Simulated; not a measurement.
# Tl2S (model cell, started as antifluorite): phonon inputs changed

Aim: a phonon run on Tl2S (model cell, started as antifluorite) at the usual settings, then tests of other inputs against it.

Main program and level: unnamed code; DFT LDA, scalar-relativistic, plane waves, PAW.

Most raw output is cut from this account.

The structure was built from a prototype and need not be the compound's stable phase.

## 1. The starting structure

Symmetry: Fm-3m, No. 225, cubic system. The conventional cell has a = 7.029 Å, b = 7.029 Å, c = 7.029 Å, α = 90.00°, β = 90.00°, γ = 90.00°. S has 8 Tl at 3.04 Å nearest. Nearest to Tl lie 4 S at 3.04 Å. Farther neighbours and most contacts between anions are not listed.

Coordinates:

```cif
data_structure
_symmetry_space_group_name_H-M 'Fm-3m'
_symmetry_Int_Tables_number 225
_cell_length_a 7.0290
_cell_length_b 7.0290
_cell_length_c 7.0290
_cell_angle_alpha 90.000
_cell_angle_beta 90.000
_cell_angle_gamma 90.000
_cell_volume 347.29
loop_
_atom_site_label
_atom_site_type_symbol
_atom_site_symmetry_multiplicity
_atom_site_Wyckoff_symbol
_atom_site_fract_x
_atom_site_fract_y
_atom_site_fract_z
_atom_site_occupancy
S1 S 4 a 0.00000 0.00000 0.00000 1
Tl1 Tl 8 c 0.25000 0.75000 0.75000 1
```

## 2. Response at finite wavevector

The cell comes from relaxations at this level that are not shown. Stability and thermal properties need the whole zone. Linear response on a 2×2×2 q mesh gives force constants as far as a supercell of that size would.

File input.yaml:

```yaml
crystal:
  lattice:
    - [0.0, 3.5145152509, 3.5145152509]
    - [3.5145152509, 0.0, 3.5145152509]
    - [3.5145152509, 3.5145152509, 0.0]
  atoms:
    - { symbol: S, position: [0.0, 0.0, 0.0] }
    - { symbol: Tl, position: [0.25, 0.25, 0.25] }
    - { symbol: Tl, position: [0.75, 0.75, 0.75] }
kpoints:
  mp_grid: { grid: [8, 8, 8] }
hamiltonian:
  xc: lda
scf:
  occupations: { method: gaussian, width: 0.01 }
output:
  eigenvalues: true
phonons:
  method: dfpt
  qmesh: [2, 2, 2]
  temperatures: { t_max: 1000, t_step: 50 }
  qpath:
    path:
      - [[0.0, 0.0, 0.0], [0.5, 0.0, 0.5], [0.625, 0.25, 0.625]]
      - [[0.375, 0.375, 0.75], [0.0, 0.0, 0.0], [0.5, 0.5, 0.5], [0.5, 0.25, 0.75], [0.5, 0.0, 0.5]]
    npoints: 10
```

Command:

```sh
> dft run input.yaml --threads 4 --pin off --max-ram 7168MiB --backend cpu --events-out ev --progress --plain --runs-dir out
```

Elapsed: 4.7 min, on 4 threads of AMD EPYC 7R43, shared host; peak memory 1.2 GiB; 14 min of CPU time.

This step gave:

* gap on the k-mesh: 0.08124 eV
* volume per atom: 28.94 Å³
* sum-rule residual before enforcement: 6.15e-5 eV/Å²
* miss of the charge sum rule: 0.04384 e
* estimated error of the dielectric tensor: 1513
* estimated error of the Born charges: 103.8 e
* lowest frequency on the path: -63.76 cm⁻¹
* point group: m-3m
* highest frequency on the path or at a solved wavevector: 167.3 cm⁻¹
* highest optical mode at the zone centre (no LO-TO term): 141.0 cm⁻¹
* lowest optical zone-centre mode: 65.49 cm⁻¹
* mean high-frequency dielectric constant: 55.58
* largest Born charge (third of the trace): -3.744 e
* top of the zone-centre spectrum with the field: 157.1 cm⁻¹
* lowest mode on the q mesh (acoustic modes at Γ apart): -63.76 cm⁻¹

Frequencies (cm⁻¹) solved at each irreducible wavevector; negative means imaginary. Frequencies by wavevector, by row:

```
q in reciprocal lattice units  star  mode 1  mode 2  mode 3  mode 4  mode 5  mode 6  mode 7  mode 8  mode 9
                        0 0 0     1       0       0       0    65.5    65.5    65.5     141     141     141
                     0 0 -0.5     4    20.5    20.5    52.9    54.6    54.6    65.8   109.8   128.6   128.6
                  0 -0.5 -0.5     3   -63.8   -63.8    35.3    38.2    38.2    74.5    97.3    97.3   167.3
```

Symmetry leaves 3 wavevectors to solve. The lowest mode among them, the acoustic zeros apart, lies at q = (0, -0.5, -0.5) and is imaginary, 63.8i cm⁻¹, so the energy falls along it.

## 3. Test: listed wavevectors

The change under test: listed wavevectors. Wavevectors can be solved one by one, with no interpolation.

input.yaml, the sections that differ from step 2:

```yaml
phonons:
  method: dfpt
  qpoints: [[0.5, 0, 0], [0.5, 0.5, 0], [0.25, 0, 0]]
# crystal, kpoints, hamiltonian, scf, output: as in step 2
```

Elapsed: 1.8 min, on 4 threads; peak memory 1.3 GiB; 5.8 min of CPU time.

Frequencies (cm⁻¹) solved at each listed wavevector; negative means imaginary. Points related by symmetry give equal rows. Frequencies by wavevector, by row:

```
q in reciprocal lattice units  mode 1  mode 2  mode 3  mode 4  mode 5  mode 6  mode 7  mode 8  mode 9
                      0.5 0 0    20.5    20.5    52.9    54.6    54.6    65.8   109.8   128.6   128.6
                    0.5 0.5 0   -63.8   -63.8    35.3    38.2    38.2    74.5    97.3    97.3   167.3
                     0.25 0 0    11.7    11.7    39.5      60    61.5    61.5   141.7   141.7   155.6
```

Without the LO-TO term. Patterns of degenerate modes are one choice out of their space. The modes at Γ (shares of kinetic energy by element, %):

```
mode  frequency (cm⁻¹)  symmetry  S %  Tl %
   1               0.0  acoustic    7    93
   2               0.0  acoustic    7    93
   3               0.0  acoustic    7    93
   4              65.5       T2g    0   100
   5              65.5       T2g    0   100
   6              65.5       T2g    0   100
   7             141.0       T1u   93     7
   8             141.0       T1u   93     7
   9             141.0       T1u   93     7
```

Displacements in mode 6 (65.5 cm⁻¹), the largest set to 1:
```
S1   0.00  0.00  0.00
Tl2 -0.32  1.00  0.07
Tl3  0.32 -1.00 -0.07
```

Displacements in mode 9 (141.0 cm⁻¹), the largest set to 1:
```
S1   0.00  0.00  1.00
Tl2  0.00  0.00 -0.08
Tl3  0.00  0.00 -0.08
```

Solved one by one, the lowest modes are 20.5 cm⁻¹ at q = (0.5, 0, 0), -63.8 cm⁻¹ at q = (0.5, 0.5, 0) and 11.7 cm⁻¹ at q = (0.25, 0, 0).

## 4. Test: a typed displacement of 0.03 Å

The change under test: a typed displacement of 0.03 Å. A short step drowns in force noise and a long one picks up anharmonic terms. Against the base run the input also has finite displacements, to which this key belongs, in place of linear response, in a 2×2×2 supercell.

input.yaml, the sections that differ from step 3:

```yaml
phonons:
  method: fd
  supercell: [2, 2, 2]
  temperatures: { t_max: 1000, t_step: 50 }
  qpath:
    path:
      - [[0.0, 0.0, 0.0], [0.5, 0.0, 0.5], [0.625, 0.25, 0.625]]
      - [[0.375, 0.375, 0.75], [0.0, 0.0, 0.0], [0.5, 0.5, 0.5], [0.5, 0.25, 0.75], [0.5, 0.0, 0.5]]
    npoints: 10
  amplitude: 0.03
# crystal, kpoints, hamiltonian, scf, output: as in step 3
```

Run time: 5.8 min. Hardware: 4 threads; peak memory 3.4 GiB; 19 min of CPU time.

Numbers from this step:

```yaml
atoms_in_the_supercell: 24
sum_rule_residual_before_enforcement: 6.74e-4 eV/Å²
lowest_frequency_on_the_path: -63.73 cm⁻¹
lowest_optical_zone_centre_mode: 65.51 cm⁻¹
```

Without the LO-TO term. Patterns of degenerate modes are one choice out of their space. The modes at Γ (shares of kinetic energy by element, %):

(Unchanged from step 3.)

With finite displacements and a typed displacement of 0.03 Å in place of linear response, the modes at Γ move by up to 0.1 cm⁻¹.

## 5. Test: a typed displacement of 0.3 Å

The change under test: a typed displacement of 0.3 Å. A short step drowns in force noise and a long one picks up anharmonic terms. Against the base run the input also has finite displacements, to which this key belongs, in place of linear response, in the unit cell and a cap on SCF iterations.

input.yaml, the sections that differ from step 4:

```yaml
scf:
  occupations: { method: gaussian, width: 0.01 }
  max_iter: 60
phonons:
  method: fd
  supercell: [1, 1, 1]
  amplitude: 0.3
# crystal, kpoints, hamiltonian, output: as in step 4
```

The job ended after 32 s (4 threads; peak memory 0.45 GiB).

Numbers from this step:

| Quantity | Value |
| --- | --- |
| sum-rule residual before enforcement | 3.63e-4 eV/Å² |
| lowest optical zone-centre mode | 65.49 cm⁻¹ |

Without the LO-TO term. Patterns of degenerate modes are one choice out of their space. The modes at Γ (shares of kinetic energy by element, %):

(Unchanged from step 3.)

With finite displacements and a typed displacement of 0.3 Å in place of linear response, the modes at Γ move by less than 0.1 cm⁻¹. The program judged the typed step too long and went on with 0.00234375 Å, as its log says.

## 6. Results

| Quantity | Value |
| --- | --- |
| highest optical mode at the zone centre (no LO-TO term), base | 141 cm⁻¹ |
| lowest optical zone-centre mode, base | 65.5 cm⁻¹ |
| highest optical mode at the zone centre (no LO-TO term), listed wavevectors | 141 cm⁻¹ |
| lowest optical zone-centre mode, listed wavevectors | 65.5 cm⁻¹ |
| highest optical mode at the zone centre (no LO-TO term), a typed displacement of 0.03 Å | 141 cm⁻¹ |
| lowest optical zone-centre mode, a typed displacement of 0.03 Å | 65.5 cm⁻¹ |
| highest optical mode at the zone centre (no LO-TO term), a typed displacement of 0.3 Å | 141 cm⁻¹ |
| lowest optical zone-centre mode, a typed displacement of 0.3 Å | 65.5 cm⁻¹ |

**Reading.** Solved one by one, the lowest modes are 20.5 cm⁻¹ at q = (0.5, 0, 0), -63.8 cm⁻¹ at q = (0.5, 0.5, 0) and 11.7 cm⁻¹ at q = (0.25, 0, 0). With finite displacements and a typed displacement of 0.03 Å in place of linear response, the modes at Γ move by up to 0.1 cm⁻¹. With finite displacements and a typed displacement of 0.3 Å in place of linear response, the modes at Γ move by less than 0.1 cm⁻¹. The program judged the typed step too long and went on with 0.00234375 Å, as its log says. The base run itself has imaginary modes: it ran to its end, but the structure is not a minimum. The program warns that the interpolation holds no quadrupole term, so branches close to Γ can be off in this crystal. In at least one run the field response is not settled by the k meshes in reach, so its dielectric tensor, Born charges and longitudinal modes are rough. The program warns that the k mesh may not settle the response. Spin-orbit coupling is left out, which can matter for the heavy elements here. The starting cell was built on a prototype and not taken from a measurement, so the phase need not exist. These are harmonic frequencies at zero temperature: anharmonic shifts, linewidths and thermal expansion are left out.

[Logs are printed without paths, hosts, clocks, repeated set-up lines and the standing remarks that a program may print on its own settings, such as how far it seeks lower states.]

[Hosts, paths, dates, database ids (printed as entryN), source tags and the programs' standing remarks are cut or masked in the printed files.]
